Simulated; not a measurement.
# Simulated STM of 1T-VSe2, 3 layers, AB, part 3 of 3

What would an STM show on 1T-VSe2, 3 layers, AB at several biases?

Plane-wave DFT, PBE-D3(BJ), built-in PAW (the session's first sound run).

So far. Step 2 (Relaxation): The lattice constant a goes from 3.330 to 3.280 Å.

## (3) Images and spectra (continued)

Level of this step: plane-wave DFT, PBE-D3(BJ), built-in PAW; Tersoff-Hamann images.

Table of spin polarisation of the vacuum states at 4 A by energy, zero at the Fermi level:

```
energy (eV)  mean over the cell  over Se (atom 9)  over V (atom 8)
      -2.90             -0.0946           -0.0397           -0.145
      -2.70             -0.0791           -0.0731          -0.0947
      -2.50             -0.0845           -0.0691           -0.119
      -2.30              0.0102            0.0322          -0.0470
      -2.10              0.0869            0.0550            0.141
      -1.90              0.0864            0.0712           0.0998
      -1.70               0.146             0.133            0.159
      -1.50              -0.228            -0.210           -0.248
      -1.30               0.101             0.112           0.0927
      -1.10               0.123             0.119            0.126
      -0.90              0.0148            0.0348         -0.00753
      -0.70               0.265             0.285            0.234
      -0.50               0.345             0.308            0.401
      -0.30               0.406             0.393            0.427
      -0.10               0.184             0.177            0.228
       0.10              -0.576            -0.481           -0.690
       0.30              -0.840            -0.787           -0.901
       0.50               0.152            0.0707            0.224
       0.70               0.882             0.838            0.920
       0.90               0.419             0.394            0.471
       1.10              -0.540            -0.568           -0.512
       1.30              -0.726            -0.735           -0.719
       1.50              -0.883            -0.882           -0.887
       1.70              -0.423            -0.310           -0.582
       1.90               0.678             0.705            0.679
       2.10               0.273             0.294            0.280
       2.30               0.142             0.152            0.167
       2.50              -0.258            -0.252           -0.255
       2.70              0.0465            0.0622           0.0514
       2.90              0.0360            0.0765           0.0450
```

States from -1 to 0 eV. Planar mean of the window's density against height over the top atom:

| height over the top atom (Å) | planar mean of the window's density (e/Å³) |
| --- | --- |
| 1.50 | 0.00213 |
| 1.75 | 0.00117 |
| 2.00 | 6.5e-4 |
| 2.25 | 3.6e-4 |
| 2.50 | 2.0e-4 |
| 2.75 | 1.1e-4 |
| 3.00 | 5.9e-5 |
| 3.25 | 3.2e-5 |
| 3.50 | 1.8e-5 |
| 3.75 | 9.5e-6 |
| 4.00 | 5.1e-6 |
| 4.25 | 2.7e-6 |
| 4.50 | 1.5e-6 |
| 4.75 | 7.8e-7 |
| 5.00 | 4.2e-7 |
| 5.25 | 2.2e-7 |
| 5.50 | 1.2e-7 |
| 5.75 | 6.5e-8 |
| 6.00 | 3.5e-8 |
| 6.25 | 1.9e-8 |
| 6.50 | 1.0e-8 |
| 6.75 | 5.5e-9 |
| 7.00 | 3.0e-9 |

Projected DOS per atom over height of the atomic layer and energy from the Fermi level. Layers: Se V Se Se V Se Se V Se from below.

Values in states/eV, 22 rows by 9 columns, each cell a mean:
```
0.00 0.00 0.00 0.00 0.00 0.00 0.00 0.00 0.00
0.50 1.11 0.54 0.57 1.18 0.54 0.48 1.07 0.46
0.79 1.79 0.75 0.73 1.72 0.76 0.81 1.79 0.80
0.40 1.14 0.46 0.44 1.09 0.39 0.41 1.04 0.39
0.32 1.03 0.31 0.32 1.04 0.31 0.37 1.24 0.38
0.14 1.27 0.11 0.11 1.09 0.13 0.09 1.07 0.10
0.56 2.68 0.50 0.55 2.94 0.56 0.47 2.51 0.52
0.56 3.15 0.53 0.52 3.18 0.54 0.58 3.47 0.60
0.18 1.27 0.19 0.18 1.15 0.17 0.19 1.24 0.19
0.19 1.44 0.20 0.20 1.45 0.21 0.21 1.43 0.18
0.23 1.46 0.23 0.24 1.47 0.24 0.24 1.46 0.23
0.28 0.60 0.26 0.27 0.58 0.28 0.27 0.60 0.28
0.54 0.55 0.49 0.59 0.54 0.60 0.49 0.53 0.53
0.65 0.41 0.63 0.52 0.43 0.51 0.62 0.42 0.64
1.01 0.87 0.97 1.03 0.87 1.12 1.11 0.88 1.06
1.38 1.34 1.44 1.27 1.41 1.21 1.27 1.36 1.23
1.05 1.06 1.09 1.26 1.00 0.84 0.84 0.95 1.19
0.98 0.71 0.66 0.67 0.66 0.93 0.80 0.72 0.99
0.86 0.67 0.93 0.88 0.67 0.98 1.11 0.72 0.84
0.68 0.36 0.47 0.59 0.41 0.73 0.52 0.36 0.60
0.69 0.35 0.54 0.43 0.28 0.59 0.65 0.36 0.66
1.40 0.54 1.47 1.46 0.57 1.46 1.56 0.57 1.47
```
Columns: height of the atomic layer (Å) from 8.5 to 24.5 (not evenly spaced); rows upwards: energy from the Fermi level (eV) from -4.97 to 3.92.

Spin density in the ca plane at fractional y = 0.000, with atoms of V and Se within 0.2 Å of it.

Ten even steps from '0' (-0.03 e/Å³) to '9' (0.48 e/Å³), each cell a mean:
```
00000000000000000000001376310000000000000000
00000000000000000000000122100000000000000000
00000000000000000000000000000000000000000000
00000000000000000000000000000000000000000000
00000000000000000000000000000000000000000000
00000000000000000000000000000000000000000000
00000000000000000000000111000000000000000000
00000000000000000000001244210000000000000000
00000000000000000000002598410000000000000000
```
Columns run along c (16.0 Å, from fractional 0.04 to 0.52 of the cell), rows up along a (3.3 Å). Atoms in or near the plane, at fractional coordinates: V at (0.31, 0.00), Se at (0.45, 0.00).

Band density in the ca plane at fractional y = 0.000, with atoms of V and Se within 0.2 Å of it.

Ten steps, logarithmic in the rise over the least value, from '0' (-0.49 × 1e-1 Å⁻³) to '9' (9.03 × 1e-1 Å⁻³), each cell a mean:
```
33333333333333333334446799754443444543444444
33333333333333333444445676554444444455544444
33333333333333334444444455444444444444444444
33333333333333334444444444444444444444445544
33333333333333334444444444444444444444445544
33333333333333334444444444444444444444444544
33333333333333333444445565544444444444444444
33333333333333333344445788654444444454444444
33333333333333333334456899864443444540344444
```
Columns run along c (16.0 Å, from fractional 0.04 to 0.52 of the cell), rows up along a (3.3 Å). Atoms in or near the plane, at fractional coordinates: V at (0.31, 0.00), Se at (0.45, 0.00).

Band density in the ca plane at fractional y = 0.000, with atoms of V and Se within 0.2 Å of it.

Values in units of 1e-1 Å⁻³, 5 rows by 16 columns, each cell a mean:
```
0.0 0.0 0.0 0.0 0.0 0.0 0.0 0.3 2.8 3.3 0.3 0.0 0.3 0.5 0.4 0.2
0.0 0.0 0.0 0.0 0.0 0.0 0.1 0.4 0.5 0.5 0.4 0.1 0.1 0.4 0.4 0.4
0.0 0.0 0.0 0.0 0.0 0.0 0.2 0.5 0.3 0.3 0.5 0.2 0.0 0.2 0.5 0.4
0.0 0.0 0.0 0.0 0.0 0.0 0.1 0.4 0.7 0.8 0.4 0.1 0.2 0.6 0.4 0.3
0.0 0.0 0.0 0.0 0.0 0.0 0.0 0.3 4.1 4.9 0.3 0.0 0.4 0.1 0.4 0.1
```
Columns run along c (16.0 Å, from fractional 0.04 to 0.52 of the cell), rows up along a (3.3 Å). Atoms in or near the plane, at fractional coordinates: V at (0.31, 0.00), Se at (0.45, 0.00).

By hand: a state at energy E under a flat barrier decays with κ = 0.512 √(barrier in eV) Å⁻¹. For the window at +1 V the mean barrier is 4.97 − (+0.50) = 4.47 eV, so κ = 1.08 Å⁻¹ for states at the zone centre; the fit gives 1.16 Å⁻¹. It is larger, as for states with momentum along the surface, which decay faster.

Over the biases and setpoints the corrugation runs from 0.014 to 0.39 Å.

## (4) The same run with other settings

A run with a changed input: it repeats the earlier run that gave the images with kpoints.mp_grid.grid from [24, 24, 1] to [5, 5, 1]; its output block differs too.

File input.yaml:

```yaml
crystal:
  lattice:
    - [3.2801317565, 0.0, 0.0]
    - [-1.6400658782, 2.8406774289, 0.0]
    - [0.0, 0.0, 33.0424601067]
  atoms:
    - { symbol: Se, position: [0.6666666667, 0.3333333333, 0.2572447685], spin: -0.02 }
    - { symbol: V, position: [0.0, 0.0, 0.3055270229], spin: 0.42 }
    - { symbol: Se, position: [0.3333333333, 0.6666666667, 0.3533827159], spin: -0.02 }
    - { symbol: Se, position: [0.0, 0.0, 0.4451501802], spin: 0.02 }
    - { symbol: V, position: [0.3333333333, 0.6666666667, 0.4931137159], spin: -0.36 }
    - { symbol: Se, position: [0.6666666667, 0.3333333333, 0.5410953366], spin: 0.02 }
    - { symbol: Se, position: [0.6666666667, 0.3333333333, 0.6466137744], spin: -0.02 }
    - { symbol: V, position: [0.0, 0.0, 0.6944724866], spin: 0.43 }
    - { symbol: Se, position: [0.3333333333, 0.6666666667, 0.7427552315], spin: -0.03 }
magnetization:
  spin_polarized: true
kpoints:
  mp_grid: { grid: [5, 5, 1] }
hamiltonian:
  xc: pbe
  dispersion: d3bj
scf:
  occupations: { method: fermi_dirac, width: 0.05 }
  convergence: { dr2_threshold: 1.0e-09 }
  n_extra_bands: 16
efield:
  axis: 3
  dipole_correction: true
  ramp_position: 0.97
  ramp_width: 0.06
output:
  band_densities: [{ e_range: [-1.5, 0] }, { e_range: [0, 1.5] }]
  write_potential: true
  write_density: true
  volumetric_format: npy
```

Launch:

```bash
dft run input.yaml --threads 4 --pin off --max-ram 12288MiB --backend cpu --events-out ev --progress --plain --runs-dir out
```

Numbers of over 12 decimals in the logs are rounded to 6 here.

What it wrote:

```text
[...]
Crystal: 9 atoms, lattice volume = 307.883 Å³
Basis set: ecut = 420 eV, 6099 PW (Γ)
Bands: 84, of which v1, the nominal top of the filled ones, is band 68 counted from 1 (67 counted from 0)
Symmetry: 6 space group operations
k-points: 5 of 25 (time reversal used)
[...]
Starting moments: Σ|m| = 1.34 μB on 9 of 9 sites
[...]
SCF iter   1: F=—  HF=-41559.058920 eV  |F-HF|=—  |Δ(HF+E_count)|=         —  Δρ=1.79e-2 (↑1.79e-2 ↓1.49e-2)  dr2=4.60e0  dr2_m=2.28e-1  M=0.033 μB ∫|m|=0.291 μB  β_m=0.32  ethr=3.10e-3  p=-0.000 e·Å  D=-5.55e-7 V/Å  ΔV_dip=0.00 eV  dr2_dipole=1.87e-4  V_vac-E_F(+/−)=5.51/5.51 eV  ⟨swp⟩=7.2  Hψ=3141  notcnv=0  defer=11
[...]
spin=Collinear: Resta preconditioning applied to the charge; magnetization (m = ρ↑ − ρ↓) channel mixes plain (no charge-response kernel on spin).
SCF iter   2: F=—  HF=-41559.784563 eV  |F-HF|=—  |Δ(HF+E_count)|=   7.26e-1  Δρ=1.12e-2 (↑1.12e-2 ↓1.04e-2)  dr2=2.23e0  dr2_m=1.14e-1  M=0.029 μB ∫|m|=0.245 μB  β_m=0.37  ethr=3.10e-3  p=0.002 e·Å  D=1.06e-3 V/Å  ΔV_dip=-0.04 eV  dr2_dipole=3.20e-3  V_vac-E_F(+/−)=5.48/5.52 eV  ⟨swp⟩=2.0  Hψ=1090  notcnv=0  defer=27  κ⁻¹=1.0e0(r=1)
density mixer auto → broyden: gapped, with many states about μ (density of states about μ 1.12 of a free-electron gas's, 78 screened modes)
SCF iter   3: F=—  HF=-41561.310503 eV  |F-HF|=—  |Δ(HF+E_count)|=         —  Δρ=4.67e-3 (↑4.19e-3 ↓4.67e-3)  dr2=7.34e-1  dr2_m=9.40e-3  M=0.032 μB ∫|m|=0.133 μB  β_m=0.50  ethr=1.65e-3  p=-0.016 e·Å  D=-9.67e-3 V/Å  ΔV_dip=0.32 eV  dr2_dipole=3.52e-1  V_vac-E_F(+/−)=5.51/5.19 eV  ⟨swp⟩=2.0  Hψ=1167  notcnv=0  defer=30
[...]
SCF iter  20: F=-41561.534373 eV  HF=-41561.534373 eV  |F-HF|=5.46e-10  |Δ(HF+E_count)|=  2.76e-10  Δρ=1.97e-7 (↑1.97e-7 ↓1.96e-7)  dr2=5.73e-10  dr2_m=3.94e-11  M=-0.000 μB ∫|m|=0.000 μB  ethr=1.00e-12  p=0.000 e·Å  D=1.06e-5 V/Å  ΔV_dip=-0.00 eV  dr2_dipole=9.05e-11  V_vac-E_F(+/−)=4.88/4.88 eV  ⟨swp⟩=10.2  Hψ=2609  notcnv=0
SCF 1 converged in 20 iterations: F = -41561.534373 eV  dr2 = 5.73e-10
[...]
WARN: the starting moments were not kept: the SCF closed with an absolute magnetisation of 1.6e-5 μB, where they sum to 1.34 μB in size (9 sites). That is at most 0.1 of that sum. Measured as dr2_m measures the in/out step, that magnetisation stands 3.5e-11 eV from none, at or under the dr2_threshold of 1.0e-9 eV: it is no larger than a step whose dr2_m would equal this threshold. The system may hold no moment; this  [...]
[...]
SCF converged after 20 iterations
Stability not checked: this state was not tested for a lower state beside it, because a stability probe of this state gave no reading (probe_gave_no_reading; see scf.lower_state_search)
Magnetization: -0.0000 μB (67.5000 up, 67.5000 down)
Absolute magnetization: 0.0000 μB (∫|ρ↑−ρ↓|, with the PAW one-centre terms)
[...]
Per-site moments (μB) at R_I (Å): [(-3.7370014637078716e-7, 1.021436), (4.094797391393272e-7, 1.017700), (-2.930040830177271e-7, 1.017700), (1.12895356104655e-6, 1.018643), (-4.999084283576282e-6, 1.018643), (1.1509202948113438e-6, 1.018801), (-5.355559012308446e-7, 1.017726), (2.9276083445368168e-6, 1.017726), (-6.164724594763391e-7, 1.021440)]
Free energy (F): -41561.534373 eV
[...]
Internal energy: -41561.503794 eV  (E = F + TS)
E sigma→0 (E₀):  -41561.519083 eV
Entropy (-TS):   -0.030579 eV (-3.398 meV/atom)
Fermi energy:    4.329864 eV
Dipole field:    D = 0.000021 V/Å  (p = 0.000036 e·Å, saw-weighted, corrected)
Work function:   Φ+ = 4.8806 eV   Φ− = 4.8813 eV
[...]
--- Band table (eV; the first three rows and the last of 10) ---
  k-point 0 ↑: bands = [... 64 lower, 4.2262, 4.2273, 4.2273, 4.3981, 4.6475, 5.2244, 5.2244, 5.2991, ... 12 higher]
  k-point 1 ↑: bands = [... 64 lower, 3.5028, 3.5241, 3.9601, 4.0676, 4.1358, 5.1137, 5.2589, 5.4623, ... 12 higher]
  k-point 2 ↑: bands = [... 64 lower, 3.3596, 3.4180, 3.4311, 3.5380, 3.6294, 5.2265, 5.2433, 5.2582, ... 12 higher]
  k-point 4 ↓: bands = [... 64 lower, 1.7995, 2.0175, 4.5094, 4.5998, 4.6703, 5.2412, 5.2696, 5.3137, ... 12 higher]
--- Band densities, each state counted as filled ---
  window                                       electrons  max residual (eV)  cut levels
  e_range: [-1.5, 0]                 3.440000 + 3.440000             1.9e-6           0
  e_range: [0, 1.5]                  7.520000 + 7.520000             4.9e-4           0
```

Run time: 44 s. Hardware: 4 threads of Arm Neoverse V2, shared host; peak memory 1 GiB.

| quantity | this run | earlier run | difference |
| --- | --- | --- | --- |
| work function, upper face (eV) | 4.881 | 4.969 | -0.089 |
| dipole along the normal (e·Å) | 3.56e-5 | 5.84e-4 | -5.5e-4 |
| total moment (μB) | -1.04e-6 | 0.4931 | -0.49 |
| decay constant at -1.5 V (Å⁻¹) | 1.243 | 1.262 | -0.020 |
| corrugation at -1.5 V, setpoint from 3 Å (Å) | 0.3045 | 0.3285 | -0.024 |
| corrugation at -1.5 V, setpoint from 3 Å, polarised tip (Å) | 0.3045 | 0.3259 | -0.021 |
| decay constant at +1.5 V (Å⁻¹) | 1.144 | 1.122 | 0.022 |
| corrugation at +1.5 V, setpoint from 3 Å (Å) | 0.1416 | 0.1336 | 0.0080 |

What moves beyond 0.01 in its unit (for the dipole 0.5 % and 5e-5 e·Å, for corrugations under 0.1 Å a tenth of their size): total moment (-0.493 μB), dipole along the normal (-0.000548 e·Å), work function, upper face (-0.0885 eV), corrugation at -1.5 V, setpoint from 3 Å (-0.0241 Å) and decay constant at +1.5 V (+0.0222 Å⁻¹), among others.

The change shows in the results, which are not taken further.

## (5) A changed input

An input spoilt on purpose, to show how the run answers: it repeats the earlier run that gave the images with efield.axis from 3 to 2, and scf.max_iter set to 50; its output block differs too.

Changes to input.yaml since step 4:

```diff
@@ -18,3 +18,3 @@
 kpoints:
-  mp_grid: { grid: [5, 5, 1] }
+  mp_grid: { grid: [24, 24, 1] }
 hamiltonian:
@@ -26,4 +26,5 @@
   n_extra_bands: 16
+  max_iter: 50
 efield:
-  axis: 3
+  axis: 2
   dipole_correction: true
```

What it wrote:

```text
scf.n_extra_bands = 16 over 68 filled bands (N_el = 135.0): the run solves 84 bands
Engine: dft, aarch64-unknown-linux-gnu
Pseudopotentials: kind: paw
Pseudopotential: Se, paw, valence charge 16, recommended cutoff 420 eV (normal), Se.paw
Pseudopotential: V, paw, valence charge 13, recommended cutoff 420 eV (normal), V.paw
Functional definition: PBE
  parameter kappa = 0.804
  parameter beta = 0.066725
  exchange = pbe_x(kappa = kappa, mu = beta*pi^2/3)
  correlation = pbe_c(beta = beta)
Crystal: 9 atoms, lattice volume = 307.883 Å³
Basis set: ecut = 420 eV, 6099 PW (Γ)
Bands: 84, of which v1, the nominal top of the filled ones, is band 68 counted from 1 (67 counted from 0)
Symmetry: 2 space group operations
k-points: 157 of 576 (time reversal used)
Non-local potential: Se, projectors of the file, l = 0: 2, l = 1: 2, l = 2: 3, l = 3: 1
Non-local potential: V, projectors of the file, l = 0: 3, l = 1: 2, l = 2: 3, l = 3: 1
PAW form: soft (Blöchl's): semilocal exchange-correlation on the pseudo side does not see the compensation charge
PAW one-centre angular grid: Se, 590 points (default); XC on 64 Gauss nodes
PAW one-centre angular grid: V, 590 points (default); XC on 64 Gauss nodes
Initial density: superposition of atomic densities (neutral atoms: chi_scale 0, normalization atom)
Starting moments: Σ|m| = 1.34 μB on 9 of 9 sites
Initial wavefunctions: pseudopotential atomic-orbital guess
Functional: x = pbe(κ = 0.804, μ = 0.219515), c = pbe(β = 0.066725)
Error: efield: ion 1 (V) at fractional coordinate 0.0000 along the field axis lies inside the sawtooth ramp with 2 of the planes that the density is read on at each end, [0.8867, 0.1133] — the ramp must sit in vacuum (an ion there feels the fictitious reversed slope); set or move the ramp (efield.ramp_position / ramp_width) or move the geometry
```

The job ended after 3.5 s (4 threads; peak memory 2.8 GiB).

The program refused the input before any cycle.

The program's message: “Error: efield: ion 1 (V) at fractional coordinate 0.0000 along the field axis lies inside the sawtooth ramp with 2 of the planes that the density is read on at each end, [0.8867, 0.1133] — the ramp mu …”

The fault put into the input: the field along an axis without vacuum.

## (6) Summary of results

```yaml
work_function: 4.97 eV
filled_states_sample_bias_minus_1_v_setpoint_the_mean_density_at_3_a: corrugation 0.34 Å, highest over Se
filled_states_sample_bias_minus_1_v_setpoint_the_mean_density_at_5_a: corrugation 0.054 Å, highest over Se
filled_states_sample_bias_minus_1p5_v_setpoint_the_mean_density_at_3_a: corrugation 0.33 Å, highest over Se
filled_states_sample_bias_minus_1p5_v_setpoint_the_mean_density_at_5_a: corrugation 0.051 Å, highest over Se
filled_states_sample_bias_minus_2p5_v_setpoint_the_mean_density_at_3_a: corrugation 0.39 Å, highest over Se
filled_states_sample_bias_minus_2p5_v_setpoint_the_mean_density_at_5_a: corrugation 0.065 Å, highest over Se
empty_states_sample_bias_plus_1_v_setpoint_the_mean_density_at_3_a: corrugation 0.21 Å, highest over Se
empty_states_sample_bias_plus_1_v_setpoint_the_mean_density_at_5_a: corrugation 0.030 Å, highest over Se
empty_states_sample_bias_plus_1p5_v_setpoint_the_mean_density_at_3_a: corrugation 0.13 Å, highest over Se
empty_states_sample_bias_plus_1p5_v_setpoint_the_mean_density_at_5_a: corrugation 0.014 Å, highest over Se
empty_states_sample_bias_plus_2p5_v_setpoint_the_mean_density_at_3_a: corrugation 0.10 Å, highest 1.9 Å off the nearest upper atom (Se)
empty_states_sample_bias_plus_2p5_v_setpoint_the_mean_density_at_5_a: corrugation 0.016 Å, highest 1.9 Å off the nearest upper atom (Se)
```

**Reading.** The bright spots lie over Se in the filled states and over Se or, by bias and height, over a site between the upper atoms in the empty states, with corrugations from 0.014 to 0.39 Å. Between 3 and 5 Å the density falls as exp(−2κz) with κ from 1.05 to 1.32 Å⁻¹, so the current drops by a factor of 8.1 to 14 per ångström. A spin-polarised tip changes the corrugation; over all biases run the largest change is from 0.21 to 0.18 Å. The Tersoff-Hamann model takes an s-wave tip and leaves out forces between tip and sample. The magnetic order is the one reached from the typed start; other orders were not compared. Spin-orbit coupling is left out.

[Logs are printed without paths, hosts, clocks, repeated set-up lines and the standing remarks that a program may print on its own settings, such as how far it seeks lower states.]

[Hosts, paths, dates, database ids (printed as entryN), source tags and the programs' standing remarks are cut or masked in the printed files.]
